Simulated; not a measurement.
# Na on Hf(0001): change of the work function, part 2 of 6

How does Na on the fcc site change the work function of Hf(0001) as the layer fills?

Plane-wave DFT, PBEsol, built-in PAW.

So far, work function, upper face (eV): step 2 (the clean slab) 4.38.

## Step 3: Adsorbate added, k-mesh 4×4×1, coverage 0.111 ML

System of this step: Na/Hf(0001). The cell holds 37 atoms: 36 Hf and 1 Na. Its edges and angles: a = 9.600 Å, b = 9.600 Å, c = 28.503 Å, α = 90.0°, β = 90.0°, γ = 60.0°. Vacuum lies along c.

The clean slab as it ended is repeated in the plane and the adsorbate is set on one face; the cell's size fixes the coverage, and the k-mesh shrinks with it to keep the sampling density about even. Adsorbate and upper layers relax, since the dipole depends on the height.

input.yaml

```yaml
crystal:
  lattice:
    - [9.6, 0.0, 0.0]
    - [4.8, 8.3138438763, 0.0]
    - [0.0, 0.0, 28.5027885456]
  atoms:
    - { symbol: Hf, position: [0.2222222222, 0.2222222222, 0.3157585787] }
    - { symbol: Hf, position: [0.0, 0.0, 0.4045639247] }
    - { symbol: Hf, position: [0.2222222222, 0.2222222222, 0.4949859357] }
    - { symbol: Hf, position: [0.0, 0.0, 0.5766370113] }
    - { symbol: Hf, position: [0.2222222222, 0.5555555556, 0.3157585787] }
    - { symbol: Hf, position: [0.0, 0.3333333333, 0.4045639247] }
    - { symbol: Hf, position: [0.2222222222, 0.5555555556, 0.4949859357] }
    - { symbol: Hf, position: [0.0, 0.3333333333, 0.5766370113] }
    - { symbol: Hf, position: [0.2222222222, 0.8888888889, 0.3157585787] }
    - { symbol: Hf, position: [0.0, 0.6666666667, 0.4045639247] }
    - { symbol: Hf, position: [0.2222222222, 0.8888888889, 0.4949859357] }
    - { symbol: Hf, position: [0.0, 0.6666666667, 0.5766370113] }
    - { symbol: Hf, position: [0.5555555556, 0.2222222222, 0.3157585787] }
    - { symbol: Hf, position: [0.3333333333, 0.0, 0.4045639247] }
    - { symbol: Hf, position: [0.5555555556, 0.2222222222, 0.4949859357] }
    - { symbol: Hf, position: [0.3333333333, 0.0, 0.5766370113] }
    - { symbol: Hf, position: [0.5555555556, 0.5555555556, 0.3157585787] }
    - { symbol: Hf, position: [0.3333333333, 0.3333333333, 0.4045639247] }
    - { symbol: Hf, position: [0.5555555556, 0.5555555556, 0.4949859357] }
    - { symbol: Hf, position: [0.3333333333, 0.3333333333, 0.5766370113] }
    - { symbol: Hf, position: [0.5555555556, 0.8888888889, 0.3157585787] }
    - { symbol: Hf, position: [0.3333333333, 0.6666666667, 0.4045639247] }
    - { symbol: Hf, position: [0.5555555556, 0.8888888889, 0.4949859357] }
    - { symbol: Hf, position: [0.3333333333, 0.6666666667, 0.5766370113] }
    - { symbol: Hf, position: [0.8888888889, 0.2222222222, 0.3157585787] }
    - { symbol: Hf, position: [0.6666666667, 0.0, 0.4045639247] }
    - { symbol: Hf, position: [0.8888888889, 0.2222222222, 0.4949859357] }
    - { symbol: Hf, position: [0.6666666667, 0.0, 0.5766370113] }
    - { symbol: Hf, position: [0.8888888889, 0.5555555556, 0.3157585787] }
    - { symbol: Hf, position: [0.6666666667, 0.3333333333, 0.4045639247] }
    - { symbol: Hf, position: [0.8888888889, 0.5555555556, 0.4949859357] }
    - { symbol: Hf, position: [0.6666666667, 0.3333333333, 0.5766370113] }
    - { symbol: Hf, position: [0.8888888889, 0.8888888889, 0.3157585787] }
    - { symbol: Hf, position: [0.6666666667, 0.6666666667, 0.4045639247] }
    - { symbol: Hf, position: [0.8888888889, 0.8888888889, 0.4949859357] }
    - { symbol: Hf, position: [0.6666666667, 0.6666666667, 0.5766370113] }
    - { symbol: Na, position: [0.1111111111, 0.1111111111, 0.6842414213] }
kpoints:
  mp_grid: { grid: [4, 4, 1] }
hamiltonian:
  xc: pbesol
scf:
  occupations: { method: fermi_dirac, width: 0.1 }
  convergence: { dr2_threshold: 1.0e-08 }
efield:
  axis: 3
  dipole_correction: true
  ramp_position: 0.97
  ramp_width: 0.06
relax:
  f_tol: 0.02
  max_steps: 60
  constraints:
    - { sites: [0, 1, 4, 5, 8, 9, 12, 13, 16, 17, 20, 21, 24, 25, 28, 29, 32, 33] }
output:
  bader: true
  write_potential: true
  write_density: true
  volumetric_format: npy
```

Launch:

```
$ dft run input.yaml --threads 4 --pin off --max-ram 12288MiB --backend cpu --events-out ev --progress --plain --runs-dir out
```

Numbers of over 12 decimals in the logs are rounded to 6 here.

What it wrote:

```text
[...]
Crystal: 37 atoms, lattice volume = 2274.890 Å³
Basis set: ecut = 420 eV, 44297 PW (Γ), exchange–correlation on 144×144×384 points (8 copies of the dense FFT grid, shifted against one another)
Bands: 567, of which v1, the nominal top of the filled ones, is band 473 counted from 1 (472 counted from 0)
Symmetry: 6 space group operations
[...]
k-points: 4 of 16 (time reversal used)
[...]
SCF iter   1: F=—  HF=-562987.269026 eV  |F-HF|=—  |Δ(HF+E_count)|=         —  Δρ=7.05e-3  dr2=2.59e1  ethr=1.77e-3  p=0.515 e·Å  D=4.10e-2 V/Å  ΔV_dip=-1.17 eV  dr2_dipole=2.34e-2  V_vac-E_F(+/−)=3.42/4.59 eV  ⟨swp⟩=5.8  Hψ=7325  notcnv=0  defer=41
[...]
SCF iter  12: F=-562986.471895 eV  HF=-562986.471895 eV  |F-HF|=8.03e-9  |Δ(HF+E_count)|=   8.99e-8  Δρ=1.83e-7  dr2=2.14e-9  ethr=1.00e-12  p=0.643 e·Å  D=5.12e-2 V/Å  ΔV_dip=-1.46 eV  dr2_dipole=1.71e-12  V_vac-E_F(+/−)=3.00/4.46 eV  ⟨swp⟩=23.5  Hψ=38358  notcnv=0
WARN: eigensolver did not converge (k=0): 2 band(s) unlocked after 100 sweeps at occupation × residual norm < 1.00e-8 eV (lowest unlocked band 0, counted from 0, weighed at 2.000 electrons; max residual 6.88e-9 eV among the unlocked bands, 1.50e-7 eV over every band, not weighted by occupation; other slots of this pass that fall short are told together in one closing line; warning suppressed for the rest of this close's residual-converged pass)
SCF 1 converged in 12 iterations: F = -562986.471895 eV  dr2 = 2.14e-9
  Residual-converged pass: ⟨swp⟩=25.8  Hψ=11432  notcnv=2  max |occ|·‖R‖ = 1.4e-8 eV (tolerance 1.0e-8 eV)  dr2=2.14e-9  dr2_onsite=1.23e-10  max |Δocc| = 8.0e-14
[...]
relax step   1: F+E_penalty+E_count = -562986.47189532 eV  Δ(F+E_penalty+E_count) = +0.000e0 eV  max|allowed force component| = 3.117e-1 eV/Å  Δτ_max = 0.0000 Å  (12 SCF iters, accepted)
[...]
SCF iter  10: F=-562986.485876 eV  HF=-562986.485876 eV  |F-HF|=1.89e-8  |Δ(HF+E_count)|=   3.12e-8  Δρ=4.01e-7  dr2=7.81e-9  ethr=1.06e-12  p=0.601 e·Å  D=4.78e-2 V/Å  ΔV_dip=-1.36 eV  dr2_dipole=4.46e-10  V_vac-E_F(+/−)=3.09/4.45 eV  ⟨swp⟩=23.2  Hψ=25807  notcnv=0
SCF 2 converged in 10 iterations: F = -562986.485876 eV  dr2 = 7.81e-9
relax step   2: F+E_penalty+E_count = -562986.48587631 eV  Δ(F+E_penalty+E_count) = -1.398e-2 eV  max|allowed force component| = 2.388e-1 eV/Å  Δτ_max = 0.0870 Å  (10 SCF iters, accepted)
SCF iter   1: F=—  HF=-562986.525638 eV  |F-HF|=—  |Δ(HF+E_count)|=         —  Δρ=7.74e-4  dr2=1.43e-1  ethr=1.45e-4  p=0.601 e·Å  D=4.78e-2 V/Å  ΔV_dip=-1.36 eV  dr2_dipole=2.88e-2  V_vac-E_F(+/−)=3.09/4.46 eV  ⟨swp⟩=3.8  Hψ=3591  notcnv=0  defer=49
[...]
SCF iter   9: F=-562986.520226 eV  HF=-562986.520226 eV  |F-HF|=1.33e-8  |Δ(HF+E_count)|=   3.35e-8  Δρ=3.74e-7  dr2=5.58e-9  ethr=1.06e-12  p=0.576 e·Å  D=4.58e-2 V/Å  ΔV_dip=-1.31 eV  dr2_dipole=5.26e-11  V_vac-E_F(+/−)=3.15/4.46 eV  ⟨swp⟩=24.5  Hψ=26112  notcnv=0
SCF 3 converged in 9 iterations: F = -562986.520226 eV  dr2 = 5.58e-9
relax step   3: F+E_penalty+E_count = -562986.52022558 eV  Δ(F+E_penalty+E_count) = -3.435e-2 eV  max|allowed force component| = 7.420e-2 eV/Å  Δτ_max = 0.0847 Å  (9 SCF iters, accepted)
[...]
relax step   4: F+E_penalty+E_count = -562986.51783277 eV  Δ(F+E_penalty+E_count) = +2.393e-3 eV  max|allowed force component| = 7.034e-2 eV/Å  Δτ_max = 0.0170 Å  (9 SCF iters, rejected (line search))
[...]
relax step   5: F+E_penalty+E_count = -562986.52123980 eV  Δ(F+E_penalty+E_count) = -1.014e-3 eV  max|allowed force component| = 5.506e-2 eV/Å  Δτ_max = 0.0084 Å  (9 SCF iters, accepted)
SCF iter   1: F=—  HF=-562986.522148 eV  |F-HF|=—  |Δ(HF+E_count)|=         —  Δρ=2.00e-4  dr2=9.25e-3  ethr=6.17e-5  p=0.573 e·Å  D=4.56e-2 V/Å  ΔV_dip=-1.30 eV  dr2_dipole=1.73e-3  V_vac-E_F(+/−)=3.16/4.46 eV  ⟨swp⟩=2.8  Hψ=3078  notcnv=0  defer=44
[...]
SCF iter   7: F=-562986.522203 eV  HF=-562986.522203 eV  |F-HF|=3.85e-8  |Δ(HF+E_count)|=   7.22e-9  Δρ=6.29e-7  dr2=9.86e-9  ethr=1.06e-12  p=0.562 e·Å  D=4.47e-2 V/Å  ΔV_dip=-1.28 eV  dr2_dipole=1.43e-10  V_vac-E_F(+/−)=3.18/4.46 eV  ⟨swp⟩=16.5  Hψ=27013  notcnv=0
SCF 6 converged in 7 iterations: F = -562986.522203 eV  dr2 = 9.86e-9
relax step   6: F+E_penalty+E_count = -562986.52220310 eV  Δ(F+E_penalty+E_count) = -9.633e-4 eV  max|allowed force component| = 5.455e-3 eV/Å  Δτ_max = 0.0316 Å  (7 SCF iters, accepted)
NSCF: frozen V_eff on 4 k-points
[...]
SCF converged after 7 iterations
Free energy (F): -562986.522203 eV
[...]
Internal energy: -562984.816713 eV  (E = F + TS)
E sigma→0 (E₀):  -562985.669458 eV
Entropy (-TS):   -1.705490 eV (-46.094 meV/atom)
Fermi energy:    4.679327 eV
Dipole field:    D = 0.044736 V/Å  (p = 0.562413 e·Å, saw-weighted, corrected)
Work function:   Φ+ = 3.1804 eV   Φ− = 4.4555 eV
[...]
--- Forces (eV/Å), atoms counted from 1 ---
  atom   1  Hf    -0.00965782    -0.00557594     0.86137287
  atom   2  Hf    -0.00273599    -0.00157962    -0.88470566
  atom   3  Hf    -0.00109272    -0.00063088    -0.00238721
  atom   4  Hf    -0.00019891    -0.00011484     0.00423683
  atom   5  Hf    -0.00944434     0.00545269     0.89224260
  atom   6  Hf     0.00000000     0.00315925    -0.88470566
  atom   7  Hf     0.00069268    -0.00039992     0.00075830
  atom   8  Hf     0.00000000     0.00022969     0.00423683
  atom   9  Hf     0.00000000     0.01115189     0.86137287
  atom  10  Hf     0.03664866    -0.02115912    -0.86812117
  atom  11  Hf     0.00000000     0.00126177    -0.00238721
  atom  12  Hf    -0.00062945     0.00036341    -0.00153799
  atom  13  Hf     0.00000000    -0.01090538     0.89224260
  atom  14  Hf     0.00273599    -0.00157962    -0.88470566
  atom  15  Hf    -0.00000000     0.00079984     0.00075830
  atom  16  Hf     0.00019891    -0.00011484     0.00423683
  atom  17  Hf     0.00944434     0.00545269     0.89224260
  atom  18  Hf     0.02923754     0.01688030    -0.88137588
  atom  19  Hf    -0.00069268    -0.00039992     0.00075830
  atom  20  Hf    -0.00159238    -0.00091936    -0.00018104
  atom  21  Hf    -0.00376013     0.00217091     0.88076026
  atom  22  Hf     0.00000000    -0.03376060    -0.88137588
  atom  23  Hf     0.00472445    -0.00272766    -0.00207780
  atom  24  Hf     0.00000000     0.00183872    -0.00018104
  atom  25  Hf     0.00965782    -0.00557594     0.86137287
  atom  26  Hf     0.00000000     0.04231823    -0.86812117
  atom  27  Hf     0.00109272    -0.00063088    -0.00238721
  atom  28  Hf     0.00000000    -0.00072683    -0.00153799
  atom  29  Hf    -0.00000000    -0.00434182     0.88076026
  atom  30  Hf    -0.02923754     0.01688030    -0.88137588
  atom  31  Hf     0.00000000     0.00545533    -0.00207780
  atom  32  Hf     0.00159238    -0.00091936    -0.00018104
  atom  33  Hf     0.00376013     0.00217091     0.88076026
  atom  34  Hf    -0.03664866    -0.02115912    -0.86812117
  atom  35  Hf    -0.00472445    -0.00272766    -0.00207780
  atom  36  Hf     0.00062945     0.00036341    -0.00153799
  atom  37  Na    -0.00000000    -0.00000000     0.00307423
  max |Σ_I F_I| component: 2.66e-5 eV/Å
--- Band table (eV) ---
  k-point 0: bands = [... 469 lower, 4.6494, 4.6925, 4.6925, 4.7060, 4.7234, 4.7234, 4.7334, 4.7334, ... 90 higher]
  k-point 1: bands = [... 469 lower, 4.6213, 4.6247, 4.6456, 4.6465, 4.6762, 4.7368, 4.7434, 4.8044, ... 90 higher]
  k-point 2: bands = [... 469 lower, 4.5058, 4.5371, 4.6673, 4.6714, 4.6784, 4.6822, 4.8206, 4.8566, ... 90 higher]
  k-point 3: bands = [... 469 lower, 4.5832, 4.6322, 4.6437, 4.7002, 4.7044, 4.7741, 4.7819, 4.7906, ... 90 higher]
--- Relaxed structure (6 steps of the walk, 5 accepted, 0 SCFs on fresh bases) ---
  F+E_penalty+E_count = -562986.52220310 eV   max|allowed force component| = 5.455e-3 eV/Å
  atoms:
    - { symbol: Hf, position: [0.222222, 0.222222, 0.315759] }
    - { symbol: Hf, position: [1.1111101403313757e-11, 1.1111101403313758e-11, 0.404564] }
    - { symbol: Hf, position: [0.222948, 0.222948, 0.494056] }
    - { symbol: Hf, position: [0.000495901, 0.000495901, 0.575692] }
    - { symbol: Hf, position: [0.222222, 0.555556, 0.315759] }
    - { symbol: Hf, position: [1.1111112030448567e-11, 0.333333, 0.404564] }
    - { symbol: Hf, position: [0.222140, 0.555596, 0.495347] }
    - { symbol: Hf, position: [0.000495901, 0.332342, 0.575692] }
    - { symbol: Hf, position: [0.222222, 0.888889, 0.315759] }
    - { symbol: Hf, position: [-2.2222168549745902e-11, 0.666667, 0.404564] }
    - { symbol: Hf, position: [0.222948, 0.887436, 0.494056] }
    - { symbol: Hf, position: [-0.00087697, 0.667105, 0.577324] }
    - { symbol: Hf, position: [0.555556, 0.222222, 0.315759] }
    - { symbol: Hf, position: [0.333333, 1.1111101403313758e-11, 0.404564] }
    - { symbol: Hf, position: [0.555596, 0.222140, 0.495347] }
    - { symbol: Hf, position: [0.332342, 0.000495901, 0.575692] }
    - { symbol: Hf, position: [0.555556, 0.555556, 0.315759] }
    - { symbol: Hf, position: [0.333333, 0.333333, 0.404564] }
    - { symbol: Hf, position: [0.555596, 0.555596, 0.495347] }
    - { symbol: Hf, position: [0.332217, 0.332217, 0.577421] }
    - { symbol: Hf, position: [0.555556, 0.888889, 0.315759] }
    - { symbol: Hf, position: [0.333333, 0.666667, 0.404564] }
    - { symbol: Hf, position: [0.557313, 0.888010, 0.494455] }
    - { symbol: Hf, position: [0.332217, 0.668900, 0.577421] }
    - { symbol: Hf, position: [0.888889, 0.222222, 0.315759] }
    - { symbol: Hf, position: [0.666667, -2.2222234688031943e-11, 0.404564] }
    - { symbol: Hf, position: [0.887436, 0.222948, 0.494056] }
    - { symbol: Hf, position: [0.667105, -0.00087697, 0.577324] }
    - { symbol: Hf, position: [0.888889, 0.555556, 0.315759] }
    - { symbol: Hf, position: [0.666667, 0.333333, 0.404564] }
    - { symbol: Hf, position: [0.888010, 0.557313, 0.494455] }
    - { symbol: Hf, position: [0.668900, 0.332217, 0.577421] }
    - { symbol: Hf, position: [0.888889, 0.888889, 0.315759] }
    - { symbol: Hf, position: [0.666667, 0.666667, 0.404564] }
    - { symbol: Hf, position: [0.888010, 0.888010, 0.494455] }
    - { symbol: Hf, position: [0.667105, 0.667105, 0.577324] }
    - { symbol: Na, position: [0.111111, 0.111111, 0.676813] }
--- Bader charges: 37 sites ---
  site symbol  charge [e]  shift [e]
     0     Hf     -0.0568     0.0000
     1     Hf      0.0554     0.0000
     2     Hf      0.0869     0.0000
     3     Hf     -0.2659     0.0001
     4     Hf     -0.0561     0.0000
     5     Hf      0.0554     0.0000
     6     Hf      0.1162     0.0000
     7     Hf     -0.2659     0.0001
     8     Hf     -0.0568     0.0000
     9     Hf      0.0514     0.0000
    10     Hf      0.0869     0.0000
    11     Hf     -0.1239     0.0000
    12     Hf     -0.0561     0.0000
    13     Hf      0.0554     0.0000
    14     Hf      0.1162     0.0000
    15     Hf     -0.2660     0.0001
    16     Hf     -0.0561     0.0000
    17     Hf      0.0465     0.0000
    18     Hf      0.1162     0.0000
    19     Hf     -0.1240     0.0000
    20     Hf     -0.0553     0.0000
    21     Hf      0.0465     0.0000
    22     Hf      0.0899     0.0000
    23     Hf     -0.1240     0.0000
    24     Hf     -0.0568     0.0000
    25     Hf      0.0515     0.0000
    26     Hf      0.0869     0.0000
    27     Hf     -0.1239     0.0000
    28     Hf     -0.0553     0.0000
    29     Hf      0.0465     0.0000
    30     Hf      0.0899     0.0000
    31     Hf     -0.1240     0.0000
    32     Hf     -0.0553     0.0000
    33     Hf      0.0514     0.0000
    34     Hf      0.0899     0.0000
    35     Hf     -0.1239     0.0000
    36     Na      0.7072     0.0003
  estimated error of the sums over rays = 5.4e-4 e
```

The job ended after 32 min (4 threads of Arm Neoverse V2, shared host; peak memory 7.5 GiB).

Relaxation path:

| step | energy less that of the first step (eV) | largest force component (eV/Å) |
| --- | --- | --- |
| 1 | 0.0000 | 0.3117 |
| 2 | -0.0140 | 0.2388 |
| 3 | -0.0483 | 0.0742 |
| 4 | -0.0459 | 0.0703 |
| 5 | -0.0493 | 0.0551 |
| 6 | -0.0503 | 0.0055 |

Relaxation step 4 was tried and not accepted.

The run keeps the 6 symmetry operations that it works with, so distortions that break them were not tested.

The atoms that moved most (Å):

| atom | dx | dy | dz | length |
| --- | --- | --- | --- | --- |
| Na37 | 0.000 | 0.000 | -0.212 | 0.212 |
| Hf3 | 0.010 | 0.006 | -0.027 | 0.029 |
| Hf27 | -0.010 | 0.006 | -0.027 | 0.029 |
| Hf11 | 0.000 | -0.012 | -0.027 | 0.029 |
| Hf32 | 0.016 | -0.009 | 0.022 | 0.029 |
| Hf20 | -0.016 | -0.009 | 0.022 | 0.029 |
| Hf24 | 0.000 | 0.019 | 0.022 | 0.029 |
| Hf16 | -0.007 | 0.004 | -0.027 | 0.028 |

Final coordinates:

```xyz
37
Lattice="9.6000 0.0000 0.0000 4.8000 8.3138 0.0000 0.0000 0.0000 28.5028" Properties=species:S:1:pos:R:3
Hf    3.2000    1.8475    9.0000
Hf    0.0000    0.0000   11.5312
Hf    3.2105    1.8536   14.0820
Hf    0.0071    0.0041   16.4088
Hf    4.8000    4.6188    9.0000
Hf    1.6000    2.7713   11.5312
Hf    4.7994    4.6191   14.1188
Hf    1.6000    2.7630   16.4088
Hf    6.4000    7.3901    9.0000
Hf    3.2000    5.5426   11.5312
Hf    6.4000    7.3780   14.0820
Hf    3.1937    5.5462   16.4554
Hf    6.4000    1.8475    9.0000
Hf    3.2000    0.0000   11.5312
Hf    6.4000    1.8468   14.1188
Hf    3.1929    0.0041   16.4088
Hf    8.0000    4.6188    9.0000
Hf    4.8000    2.7713   11.5312
Hf    8.0006    4.6191   14.1188
Hf    4.7839    2.7620   16.4581
Hf    9.6000    7.3901    9.0000
Hf    6.4000    5.5426   11.5312
Hf    9.6127    7.3828   14.0934
Hf    6.4000    5.5611   16.4581
Hf    9.6000    1.8475    9.0000
Hf    6.4000    0.0000   11.5312
Hf    9.5895    1.8536   14.0820
Hf    6.4000   -0.0073   16.4554
Hf   11.2000    4.6188    9.0000
Hf    8.0000    2.7713   11.5312
Hf   11.2000    4.6334   14.0934
Hf    8.0161    2.7620   16.4581
Hf   12.8000    7.3901    9.0000
Hf    9.6000    5.5426   11.5312
Hf   12.7873    7.3828   14.0934
Hf    9.6063    5.5462   16.4554
Na    1.6000    0.9238   19.2911
```

Numbers from this step:

* energy at zero smearing: -562985.6695 eV
* work function, upper face: 3.180 eV
* work function, lower face: 4.456 eV
* dipole along the normal: 0.5624 e·Å
* step between the vacuum levels: -1.275 eV

Running mean over 2.5312 Å of the planar mean; the ramp of the sawtooth is left out. The electron's electrostatic potential energy less the Fermi level by z:

| z (Å) | electron's electrostatic potential energy less the Fermi level (eV) |
| --- | --- |
| 4 | 4.45 |
| 5 | 4.43 |
| 6 | 4.21 |
| 7 | 2.40 |
| 8 | -3.96 |
| 9 | -7.31 |
| 10 | -7.19 |
| 11 | -7.13 |
| 12 | -7.11 |
| 13 | -7.00 |
| 14 | -7.22 |
| 15 | -8.21 |
| 16 | -7.86 |
| 17 | -6.25 |
| 18 | -0.456 |
| 19 | 2.75 |
| 20 | 2.90 |
| 21 | 3.12 |
| 22 | 3.17 |
| 23 | 3.18 |
| 24 | 3.18 |
| 25 | 3.18 |

The relaxation took 6 steps and lowered the energy by 0.050 eV; the largest force on the free atoms ends at 0.0055 eV/Å.

The covered face has 3.18 eV, -1.20 eV against the clean one; the bare back face has moved by +0.00 eV, a measure of how thin the slab is.

(Continued in part 3 of 6.)

[Logs are printed without paths, hosts, clocks, repeated set-up lines and the standing remarks that a program may print on its own settings, such as how far it seeks lower states.]

[Hosts, paths, dates, database ids (printed as entryN), source tags and the programs' standing remarks are cut or masked in the printed files.]

[Maps of the electrostatic potential energy from the program leave out the sawtooth potential of an applied field or a dipole correction, so their vacuum need not be flat; planar profiles and work functions include it.]
